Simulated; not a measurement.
# The 1T-MnI2 monolayer under a gate, part 2 of 4

Wanted: Fermi level and gate voltage of the 1T-MnI2 monolayer as it is charged.

Plane-wave DFT, PBE-D3(BJ), built-in PAW.

So far. Step 2 (Relaxing the slab): The lattice constant a goes from 3.798 to 4.077 Å.

## 3. Gated layer, added electrons 0

The slab is cut off from its images along the normal. A charged sheet stands for each gate, the layer takes the opposite charge, and a barrier ahead of the sheet keeps electrons from leaking to it. The uncharged case sets the zero; a dense mesh is needed because few carriers fill a small part of the zone.

The cell differs from the one that the last finished run ended in (c 37.553 → 36.632 Å).

File input.yaml:

```yaml
crystal:
  lattice:
    - [4.0773735072, 0.0, 0.0]
    - [-2.0386867536, 3.531109038, 0.0]
    - [0.0, 0.0, 36.6317789537]
  atoms:
    - { symbol: I, position: [0.6666666667, 0.3333333333, 0.4545233804], spin: 0.11 }
    - { symbol: Mn, position: [0.0, 0.0, 0.5], spin: 4.44 }
    - { symbol: I, position: [0.3333333333, 0.6666666667, 0.5454766196], spin: 0.11 }
  periodic: [true, true, false]
  symmetry: { detect: true }
magnetization:
  spin_polarized: true
kpoints:
  mp_grid: { grid: [42, 42, 1] }
  band_path:
    path: [[0, 0, 0], [0.5, 0, 0], [0.33333333, 0.33333333, 0], [0, 0, 0]]
    npoints: 16
hamiltonian:
  xc: pbe
  dispersion: d3bj
scf:
  occupations: { method: fermi_dirac, width: 0.02585 }
  convergence: { dr2_threshold: 1.0e-10 }
output:
  forces: true
  eigenvalues: true
  dos: { projected: true, e_range: [-3, 3], de: 0.01 }
  write_potential: true
  write_density: true
  volumetric_format: npy
  elf: true
external_charges:
  - { charge: 0, barrier: 10, axis: 3, height: 23.482, sigma: 0.25 }
```

The run is started by

```bash
$ dft run input.yaml --threads 4 --pin off --max-ram 12288MiB --backend cpu --events-out ev --progress --plain --runs-dir out
```

Numbers of over 12 decimals in the logs are rounded to 6 here.

The program printed:

```text
[...]
Crystal: 3 atoms, lattice volume = 527.412 Å³
Basis set: ecut = 420 eV, 10299 PW (Γ), exchange–correlation on 60×60×500 points (8 copies of the dense FFT grid, shifted against one another)
Bands: 33, of which v1, the nominal top of the filled ones, is band 25 counted from 1 (24 counted from 0)
Symmetry: 6 space group operations
k-points: 169 of 1764 (time reversal used)
[...]
Starting moments: Σ|m| = 4.66 μB on 3 of 3 sites
[...]
SCF iter  12: F=-18926.730596 eV  HF=-18926.730596 eV  |F-HF|=1.35e-10  |Δ(HF+E_count)|=  3.78e-10  Δρ=9.23e-8 (↑9.23e-8 ↓4.96e-8)  dr2=9.30e-11  dr2_m=8.91e-12  M=5.000 μB ∫|m|=5.001 μB  ethr=1.00e-12  ⟨swp⟩=17.9  Hψ=95147  notcnv=0
SCF 1 converged in 12 iterations: F = -18926.730596 eV  dr2 = 9.30e-11
[...]
NSCF: frozen V_eff on 49 k-points
SCF converged after 12 iterations
Magnetization: 5.0000 μB (27.0000 up, 22.0000 down)
Absolute magnetization: 5.0008 μB (∫|ρ↑−ρ↓|, with the PAW one-centre terms)
[...]
Per-site moments (μB) at R_I (Å): [(0.107841, 1.189606), (4.435172, 1.189606), (0.107889, 1.189606)]
Free energy (F): -18926.730596 eV
[...]
Internal energy: -18926.730596 eV  (E = F + TS)
E sigma→0 (E₀):  -18926.730596 eV
Fermi energy:    -4.791536 eV
[...]
--- Forces (eV/Å), atoms and charges each counted from 1 ---
  atom   1  I      0.00000000    -0.00000000    -0.00131708
  atom   2  Mn    -0.00000000     0.00000000    -0.00112383
  atom   3  I      0.00000000     0.00000000    -0.00889527
  external charge   1     0.00000000     0.00000000     0.01133615
  max |Σ_I F_I| component, the external charges' with the atoms': 2.96e-8 eV/Å
--- Band table (eV; the first three rows and the last of 338) ---
  k-point 0 ↑: bands = [... 21 lower, -7.6313, -7.1293, -6.2910, -6.2910, -5.2900, -5.2900, -2.0754, -1.2396, ... 4 higher]
  k-point 1 ↑: bands = [... 21 lower, -7.6360, -7.1229, -6.3124, -6.2953, -5.3133, -5.2933, -2.0520, -1.2077, ... 4 higher]
  k-point 2 ↑: bands = [... 21 lower, -7.6503, -7.1044, -6.3734, -6.3081, -5.3804, -5.3032, -1.9847, -1.1164, ... 4 higher]
  k-point 168 ↓: bands = [... 21 lower, -7.4314, -3.7278, -3.5544, -3.5543, -3.0806, -3.0803, -0.7658, 0.7657, ... 4 higher]
```

Run time: 5 min. Hardware: 4 threads of Arm Neoverse V1, shared host; peak memory 3.8 GiB.

Reading the cycles: dr2 is the Hartree energy of the density residual (eV), the measure of convergence; HF is the Harris–Foulkes estimate of the energy, which meets the free energy F at convergence.

This step gave:

```yaml
site_moments: 0.1078, 4.435, 0.1079 μB
gap_on_the_k_mesh: 1.014 eV
gap_along_the_path: 1.014 eV
gap_the_smaller_of_path_and_mesh: 1.014 eV
potential_beyond_the_upper_barrier_and_gate_less_the_barrier_from_the_fermi_level: 4.773 eV
```

Running mean over a fixed 2.8 Å (it still follows the layers) of the planar mean; beyond a gate it holds the 10 eV model barrier. The electron's electrostatic potential energy less the Fermi level by z:

| z (Å) | electron's electrostatic potential energy less the Fermi level (eV) |
| --- | --- |
| 4 | 4.81 |
| 5 | 4.81 |
| 6 | 4.81 |
| 7 | 4.81 |
| 8 | 4.81 |
| 9 | 4.81 |
| 10 | 4.81 |
| 11 | 4.81 |
| 12 | 4.81 |
| 13 | 4.80 |
| 14 | 4.64 |
| 15 | 2.96 |
| 16 | 0.375 |
| 17 | -2.75 |
| 18 | -3.94 |
| 19 | -3.77 |
| 20 | -1.50 |
| 21 | 1.40 |
| 22 | 4.03 |
| 23 | 7.99 |
| 24 | 11.6 |
| 25 | 14.6 |
| 26 | 14.8 |
| 27 | 14.8 |
| 28 | 14.8 |
| 29 | 14.8 |
| 30 | 14.8 |
| 31 | 14.8 |
| 32 | 14.8 |
| 33 | 14.8 |

The density of states has structure finer than the step of the table below, so its rows give means over 0.2 eV, whole bins alone (the curve runs from -3 to 2.5 eV). Peaks (eV: height): total -2.91: 13.2, -2.79: 7.88, -2.58: 10.0, -2.02: 7.82, -0.94: 6.80, 1.23: 21.3, 1.29: 11.2; up -2.91: 10.3, -2.79: 5.34, -2.58: 4.44, -1.27: 3.33, -0.94: 6.80, -0.74: 3.92; down -2.55: 6.50, -2.02: 6.66, 1.23: 21.3, 1.29: 11.2, 1.59: 6.80.

Density of states against energy, zero at the Fermi level of the run, which the smearing sets inside the gap; means over each step; values in states/eV a cell:

| energy (eV) | total | up | down |
| --- | --- | --- | --- |
| -2.8 | 5.64 | 2.80 | 2.84 |
| -2.6 | 6.97 | 2.95 | 4.01 |
| -2.4 | 5.91 | 2.43 | 3.48 |
| -2.2 | 4.16 | 2.19 | 1.97 |
| -2.0 | 2.77 | 1.00 | 1.77 |
| -1.8 | 1.02 | 0.545 | 0.471 |
| -1.6 | 0.877 | 0.488 | 0.389 |
| -1.4 | 0.872 | 0.648 | 0.224 |
| -1.2 | 2.80 | 2.80 | 0 |
| -1.0 | 3.41 | 3.41 | 0 |
| -0.8 | 2.24 | 2.24 | 0 |
| -0.6 | 0.856 | 0.856 | 0 |
| -0.4 | 0.00859 | 0.00859 | 0 |
| -0.2 | 0 | 0 | 0 |
| 0.0 | 0 | 0 | 0 |
| 0.2 | 0 | 0 | 0 |
| 0.4 | 0 | 0 | 0 |
| 0.6 | 1.37 | 0 | 1.37 |
| 0.8 | 2.57 | 0 | 2.57 |
| 1.0 | 2.62 | 0 | 2.62 |
| 1.2 | 7.11 | 0 | 7.11 |
| 1.4 | 0.895 | 0 | 0.895 |
| 1.6 | 3.79 | 0 | 3.79 |
| 1.8 | 4.67 | 0 | 4.67 |
| 2.0 | 1.54 | 0 | 1.54 |
| 2.2 | 0.204 | 0.204 | 0 |
| 2.4 | 0.478 | 0.478 | 0 |

Projected DOS per atom over height of the atomic layer and energy from the Fermi level. Layers: I Mn I from below.

Values in states/eV, 22 rows by 3 columns, each cell a mean:
```
0.1 0.3 0.1
0.0 0.1 0.0
0.4 3.4 0.4
0.3 3.0 0.3
0.0 2.9 0.0
0.1 4.5 0.1
0.0 2.5 0.0
0.0 1.3 0.0
0.0 0.0 0.0
0.0 0.0 0.0
0.0 0.0 0.0
0.0 0.0 0.0
0.5 0.3 0.5
1.0 1.0 1.0
0.8 0.9 0.8
0.4 0.4 0.4
0.4 0.0 0.4
0.5 0.2 0.5
1.8 0.5 1.8
2.1 1.4 2.1
2.3 2.1 2.3
1.5 3.2 1.5
```
Columns: height of the atomic layer (Å) from 16.6 to 20.0; rows upwards: energy from the Fermi level (eV) from -2.98 to 2.47.

Projected DOS per atom, spin up over height of the atomic layer and energy from the Fermi level. Layers: I Mn I from below.

Ten even steps from '_' (0.00 states/eV) to '@' (3.01 states/eV), each cell a mean:
```
______
______
______
______
______
______
______
______
______
______
______
______
......
------
::::::
......
______
______
::..::
::--::
::++::
..@@..
```
Columns: height of the atomic layer (Å) from 16.6 to 20.0; rows upwards: energy from the Fermi level (eV) from -2.98 to 2.47.

Projected DOS per atom, spin down over height of the atomic layer and energy from the Fermi level. Layers: I Mn I from below.

Ten even steps from '0' (0.0 states/eV) to '9' (4.5 states/eV), each cell a mean:
```
000
000
070
060
060
090
050
020
000
000
000
000
000
000
000
000
000
000
202
313
313
202
```
Columns: height of the atomic layer (Å) from 16.6 to 20.0; rows upwards: energy from the Fermi level (eV) from -2.98 to 2.47.

Deep bands are left out, so band numbers here count from the lowest band kept and differ from the log's. The electronic bands at the labelled points (eV, zero at the Fermi level of the run, which the smearing sets inside the gap; # counts the bands kept):

| point | up #8 | up #9 | up #10 | up #11 | down #5 | down #7 | down #8 | down #9 |
| --- | --- | --- | --- | --- | --- | --- | --- | --- |
| Γ | -1.50 | -1.50 | -0.50 | -0.50 | -1.36 | 0.83 | 0.83 | 0.95 |
| halfway | -2.30 | -1.97 | -1.31 | -0.68 | -2.11 | 0.69 | 1.17 | 1.28 |
| M | -2.82 | -2.72 | -0.93 | -0.73 | -2.53 | 0.52 | 1.23 | 1.29 |
| halfway | -2.75 | -2.59 | -1.15 | -0.98 | -2.72 | 0.84 | 1.24 | 1.26 |
| K | -2.64 | -2.64 | -1.19 | -1.19 | -2.64 | 1.06 | 1.24 | 1.24 |
| halfway | -2.44 | -2.07 | -1.15 | -1.02 | -2.26 | 0.92 | 1.03 | 1.32 |
| Γ | -1.50 | -1.50 | -0.50 | -0.50 | -1.36 | 0.83 | 0.83 | 0.95 |

Spin density in the ca plane at fractional y = 0.000, with atoms of Mn within 0.2 Å of it.

Ten even steps from '0' (0.0 e/Å³) to '9' (6.4 e/Å³), each cell a mean:
```
00000000000000000000000166200000000000000000
00000000000000000000000011000000000000000000
00000000000000000000000000000000000000000000
00000000000000000000000000000000000000000000
00000000000000000000000000000000000000000000
00000000000000000000000000000000000000000000
00000000000000000000000000000000000000000000
00000000000000000000000000000000000000000000
00000000000000000000000000000000000000000000
00000000000000000000000133100000000000000000
00000000000000000000000299200000000000000000
```
Columns run along c (16.0 Å, from fractional 0.26 to 0.70 of the cell), rows up along a (4.1 Å). Atoms in or near the plane, at fractional coordinates: Mn at (0.50, 0.00).

ELF in the ca plane at fractional y = 0.000, with atoms of Mn within 0.2 Å of it. It is the smooth field of the valence electrons, not physical close to the nuclei.

Ten even steps from '0' (0.00) to '9' (0.85), each cell a mean:
```
00000000000000000000112699621100000000000000
00000000000000000012221355312221000000000000
00000000000000001345653111135654310000000000
00000000000000024678876311367887642100000000
00000000000000136788887411478888863100000000
00000000000000136888887411478888864100000000
00000000000000135788887311368888753100000000
00000000000000013567764211246776531000000000
00000000000000000123432233223433100000000000
00000000000000000001111477411110000000000000
00000000000000000000012699721000000000000000
```
Columns run along c (16.0 Å, from fractional 0.26 to 0.70 of the cell), rows up along a (4.1 Å). Atoms in or near the plane, at fractional coordinates: Mn at (0.50, 0.00).

Valence density in the ca plane at fractional y = 0.000, with atoms of Mn within 0.2 Å of it. It is the smooth field of the valence electrons, not physical close to the nuclei.

Values in units of 1e0 e/Å³, 6 rows by 16 columns, each cell a mean:
```
0.0 0.0 0.0 0.0 0.0 0.0 0.0 0.1 3.3 5.6 0.1 0.0 0.0 0.0 0.0 0.0
0.0 0.0 0.0 0.0 0.0 0.0 0.1 0.2 0.2 0.3 0.2 0.1 0.0 0.0 0.0 0.0
0.0 0.0 0.0 0.0 0.0 0.0 0.1 0.3 0.2 0.1 0.3 0.2 0.0 0.0 0.0 0.0
0.0 0.0 0.0 0.0 0.0 0.0 0.1 0.3 0.2 0.1 0.3 0.2 0.0 0.0 0.0 0.0
0.0 0.0 0.0 0.0 0.0 0.0 0.0 0.1 0.4 0.6 0.1 0.1 0.0 0.0 0.0 0.0
0.0 0.0 0.0 0.0 0.0 0.0 0.0 0.1 5.3 9.1 0.1 0.0 0.0 0.0 0.0 0.0
```
Columns run along c (16.0 Å, from fractional 0.26 to 0.70 of the cell), rows up along a (4.1 Å). Atoms in or near the plane, at fractional coordinates: Mn at (0.50, 0.00).

The gap, the smaller of path and mesh, is 1.014 eV.

## 4. Gated layer, added electrons 1×10¹³ per cm²

input.yaml: that of step 3 with these lines changed.

```diff
@@ -13,2 +13,3 @@
   spin_polarized: true
+total_charge: -0.014398
 kpoints:
@@ -27,3 +28,2 @@
   eigenvalues: true
-  dos: { projected: true, e_range: [-3, 3], de: 0.01 }
   write_potential: true
@@ -31,4 +31,4 @@
   volumetric_format: npy
-  elf: true
 external_charges:
   - { charge: 0, barrier: 10, axis: 3, height: 23.482, sigma: 0.25 }
+  - { charge: 0.014398, axis: 3, height: 24.982, sigma: 0.5 }
```

The program printed:

```text
[...]
Crystal: 3 atoms, lattice volume = 527.412 Å³
Basis set: ecut = 420 eV, 10299 PW (Γ), exchange–correlation on 60×60×500 points (8 copies of the dense FFT grid, shifted against one another)
Bands: 33, of which v1, the nominal top of the filled ones, is band 25 counted from 1 (24 counted from 0)
Symmetry: 6 space group operations
k-points: 169 of 1764 (time reversal used)
[...]
Starting moments: Σ|m| = 4.66 μB on 3 of 3 sites
[...]
SCF iter  13: F=-18926.787720 eV  HF=-18926.787720 eV  |F-HF|=4.73e-11  |Δ(HF+E_count)|=  5.82e-11  Δρ=2.60e-8 (↑2.60e-8 ↓1.47e-8)  dr2=4.46e-12  dr2_m=9.84e-13  M=4.986 μB ∫|m|=4.987 μB  ethr=1.00e-12  ⟨swp⟩=7.8  Hψ=57315  notcnv=0
SCF 1 converged in 13 iterations: F = -18926.787720 eV  dr2 = 4.46e-12
[...]
SCF converged after 13 iterations
[...]
Magnetization: 4.9856 μB (27.0000 up, 22.0144 down)
Absolute magnetization: 4.9865 μB (∫|ρ↑−ρ↓|, with the PAW one-centre terms)
[...]
Per-site moments (μB) at R_I (Å): [(0.107007, 1.189606), (4.426771, 1.189606), (0.105413, 1.189606)]
Free energy (F): -18926.787720 eV
[...]
Internal energy: -18926.786643 eV  (E = F + TS)
E sigma→0 (E₀):  -18926.787182 eV
Entropy (-TS):   -0.001077 eV (-0.359 meV/atom)
Fermi energy:    -3.931997 eV
[...]
--- Forces (eV/Å), atoms and charges each counted from 1 ---
  atom   1  I      0.00000000    -0.00000000     0.01143819
  atom   2  Mn    -0.00000000     0.00000000    -0.02882585
  atom   3  I      0.00000000     0.00000000     0.00610778
  external charge   1     0.00000000     0.00000000     0.01258195
  external charge   2     0.00000000     0.00000000    -0.00130212
  max |Σ_I F_I| component, the external charges' with the atoms': 5.93e-8 eV/Å
--- Band table (eV; the first three rows and the last of 338) ---
  k-point 0 ↑: bands = [... 21 lower, -7.2541, -6.7956, -5.9445, -5.9445, -4.9341, -4.9341, -1.7450, -0.8915, ... 4 higher]
  k-point 1 ↑: bands = [... 21 lower, -7.2589, -6.7891, -5.9657, -5.9486, -4.9574, -4.9375, -1.7215, -0.8596, ... 4 higher]
  k-point 2 ↑: bands = [... 21 lower, -7.2733, -6.7703, -6.0261, -5.9612, -5.0245, -4.9474, -1.6540, -0.7682, ... 4 higher]
  k-point 168 ↓: bands = [... 21 lower, -7.0758, -3.3614, -3.1907, -3.1895, -2.7143, -2.7096, -0.4268, 1.0848, ... 4 higher]
```

Run time: 5.4 min. Hardware: 4 threads; peak memory 3.8 GiB.

This step gave:

| Item | Value |
| --- | --- |
| energy at zero smearing | -18926.7872 eV |
| total moment | 4.986 μB |
| site moments | 0.1070, 4.427, 0.1054 μB |
| gap along the path | 1.018 eV |
| gap, the smaller of path and mesh | 1.018 eV |
| potential beyond the upper barrier and gate, less the barrier, from the Fermi level | 3.553 eV |

Deep bands are left out, so band numbers here count from the lowest band kept and differ from the log's. The electronic bands at the labelled points (eV, zero at the Fermi level of the run, which the smearing sets inside the gap; # counts the bands kept):

| point | up #8 | up #10 | up #11 | up #12 | down #7 | down #8 | down #9 | down #10 |
| --- | --- | --- | --- | --- | --- | --- | --- | --- |
| Γ | -2.01 | -1.00 | -1.00 | 2.19 | 0.34 | 0.34 | 0.45 | 1.39 |
| halfway | -2.81 | -1.82 | -1.18 | 2.66 | 0.19 | 0.68 | 0.78 | 1.08 |
| M | -3.30 | -1.44 | -1.24 | 1.69 | 0.02 | 0.74 | 0.80 | 1.40 |
| halfway | -3.24 | -1.65 | -1.48 | 2.20 | 0.34 | 0.74 | 0.76 | 1.20 |
| K | -3.13 | -1.70 | -1.69 | 2.45 | 0.57 | 0.74 | 0.74 | 1.22 |
| halfway | -2.93 | -1.65 | -1.52 | 2.91 | 0.42 | 0.54 | 0.82 | 1.06 |
| Γ | -2.01 | -1.00 | -1.00 | 2.19 | 0.34 | 0.34 | 0.45 | 1.39 |

Against the uncharged case this takes +1.22 V.

## 5. Gated layer, added electrons 2×10¹³ per cm²

input.yaml: that of step 4 with these lines changed.

```diff
@@ -13,3 +13,3 @@
   spin_polarized: true
-total_charge: -0.014398
+total_charge: -0.028795
 kpoints:
@@ -33,2 +33,2 @@
   - { charge: 0, barrier: 10, axis: 3, height: 23.482, sigma: 0.25 }
-  - { charge: 0.014398, axis: 3, height: 24.982, sigma: 0.5 }
+  - { charge: 0.028795, axis: 3, height: 24.982, sigma: 0.5 }
```

The program printed:

```text
[...]
Crystal: 3 atoms, lattice volume = 527.412 Å³
Basis set: ecut = 420 eV, 10299 PW (Γ), exchange–correlation on 60×60×500 points (8 copies of the dense FFT grid, shifted against one another)
Bands: 33, of which v1, the nominal top of the filled ones, is band 25 counted from 1 (24 counted from 0)
Symmetry: 6 space group operations
k-points: 169 of 1764 (time reversal used)
[...]
k-point 0 ↑: bands = [... 21 lower, -6.8791, -6.4631, -5.6001, -5.6001, -4.5796, -4.5796, -1.4197, -0.5449, ... 4 higher]
  k-point 1 ↑: bands = [... 21 lower, -6.8840, -6.4565, -5.6212, -5.6041, -4.6029, -4.5830, -1.3962, -0.5130, ... 4 higher]
  k-point 2 ↑: bands = [... 21 lower, -6.8985, -6.4375, -5.6811, -5.6164, -4.6698, -4.5929, -1.3285, -0.4216, ... 4 higher]
  k-point 168 ↓: bands = [... 21 lower, -6.7218, -2.9968, -2.8289, -2.8265, -2.3499, -2.3406, -0.0904, 1.3958, ... 4 higher]
[key lines of the parts left out:]
SCF converged after 14 iterations
Magnetization: 4.9712 μB (27.0000 up, 22.0288 down)
Free energy (F): -18926.834618 eV
Fermi energy:    -3.549163 eV
```

Wall time 5.7 min (4 threads); peak memory 3.8 GiB; 22 min of CPU time.

Against the uncharged case this takes +1.96 V.

## 6. Gated layer, added electrons 4×10¹³ per cm²

input.yaml: that of step 5 with these lines changed.

```diff
@@ -13,3 +13,3 @@
   spin_polarized: true
-total_charge: -0.028795
+total_charge: -0.057591
 kpoints:
@@ -33,2 +33,2 @@
   - { charge: 0, barrier: 10, axis: 3, height: 23.482, sigma: 0.25 }
-  - { charge: 0.028795, axis: 3, height: 24.982, sigma: 0.5 }
+  - { charge: 0.057591, axis: 3, height: 24.982, sigma: 0.5 }
```

The program printed:

```text
[...]
Crystal: 3 atoms, lattice volume = 527.412 Å³
Basis set: ecut = 420 eV, 10299 PW (Γ), exchange–correlation on 60×60×500 points (8 copies of the dense FFT grid, shifted against one another)
Bands: 33, of which v1, the nominal top of the filled ones, is band 25 counted from 1 (24 counted from 0)
Symmetry: 6 space group operations
k-points: 169 of 1764 (time reversal used)
[...]
k-point 0 ↑: bands = [... 21 lower, -6.1371, -5.8017, -4.9182, -4.9182, -3.8748, -3.8748, -0.7874, 0.1435, ... 4 higher]
  k-point 1 ↑: bands = [... 21 lower, -6.1419, -5.7950, -4.9389, -4.9220, -3.8980, -3.8782, -0.7639, 0.1754, ... 4 higher]
  k-point 2 ↑: bands = [... 21 lower, -6.1564, -5.7757, -4.9976, -4.9336, -3.9648, -3.8883, -0.6961, 0.2666, ... 4 higher]
  k-point 168 ↓: bands = [... 21 lower, -6.0193, -2.2734, -2.1109, -2.1063, -1.6270, -1.6084, 0.5732, 2.0028, ... 4 higher]
[key lines of the parts left out:]
SCF converged after 14 iterations
Magnetization: 4.9424 μB (27.0000 up, 22.0576 down)
Free energy (F): -18926.898974 eV
Fermi energy:    -2.806149 eV
```

Run time: 5.5 min. Hardware: 4 threads; peak memory 3.8 GiB.

Against the uncharged case this takes +3.42 V.

## 7. Gated layer, added electrons 7×10¹³ per cm²

input.yaml: that of step 6 with these lines changed.

```diff
@@ -13,3 +13,3 @@
   spin_polarized: true
-total_charge: -0.057591
+total_charge: -0.100784
 kpoints:
@@ -33,2 +33,2 @@
   - { charge: 0, barrier: 10, axis: 3, height: 23.482, sigma: 0.25 }
-  - { charge: 0.057591, axis: 3, height: 24.982, sigma: 0.5 }
+  - { charge: 0.100784, axis: 3, height: 24.982, sigma: 0.5 }
```

The program printed:

```text
[...]
Crystal: 3 atoms, lattice volume = 527.412 Å³
Basis set: ecut = 420 eV, 10299 PW (Γ), exchange–correlation on 60×60×500 points (8 copies of the dense FFT grid, shifted against one another)
Bands: 33, of which v1, the nominal top of the filled ones, is band 25 counted from 1 (24 counted from 0)
Symmetry: 6 space group operations
k-points: 169 of 1764 (time reversal used)
[...]
k-point 0 ↑: bands = [... 21 lower, -5.0513, -4.8147, -3.9144, -3.9144, -2.8308, -2.8308, 0.0999, 1.1620, ... 4 higher]
  k-point 1 ↑: bands = [... 21 lower, -5.0552, -4.8088, -3.9344, -3.9178, -2.8539, -2.8343, 0.1229, 1.1936, ... 4 higher]
  k-point 2 ↑: bands = [... 21 lower, -5.0678, -4.7914, -3.9909, -3.9282, -2.9205, -2.8445, 0.1891, 1.2842, ... 4 higher]
  k-point 168 ↓: bands = [... 21 lower, -4.9814, -1.2055, -1.0504, -1.0433, -0.5602, -0.5270, 1.5417, 2.8674, ... 4 higher]
[key lines of the parts left out:]
SCF converged after 14 iterations
Magnetization: 4.8992 μB (27.0000 up, 22.1008 down)
Free energy (F): -18926.923348 eV
Fermi energy:    -1.718662 eV
```

Elapsed: 5.4 min, on 4 threads; peak memory 3.8 GiB; 21 min of CPU time.

Against the uncharged case this takes +5.55 V.

(Continued in part 3 of 4.)

[Logs are printed without paths, hosts, clocks, repeated set-up lines and the standing remarks that a program may print on its own settings, such as how far it seeks lower states.]

[Hosts, paths, dates, database ids (printed as entryN), source tags and the programs' standing remarks are cut or masked in the printed files.]

[Maps of the electrostatic potential energy from the program leave out the sawtooth potential of an applied field or a dipole correction, so their vacuum need not be flat; planar profiles and work functions include it.]

[The density of states shown here was stored with 400 of the rows of the run's finer table, so its peaks can read low, often by over a quarter, or be missed, and its means over a window can be off by a tenth or more.]
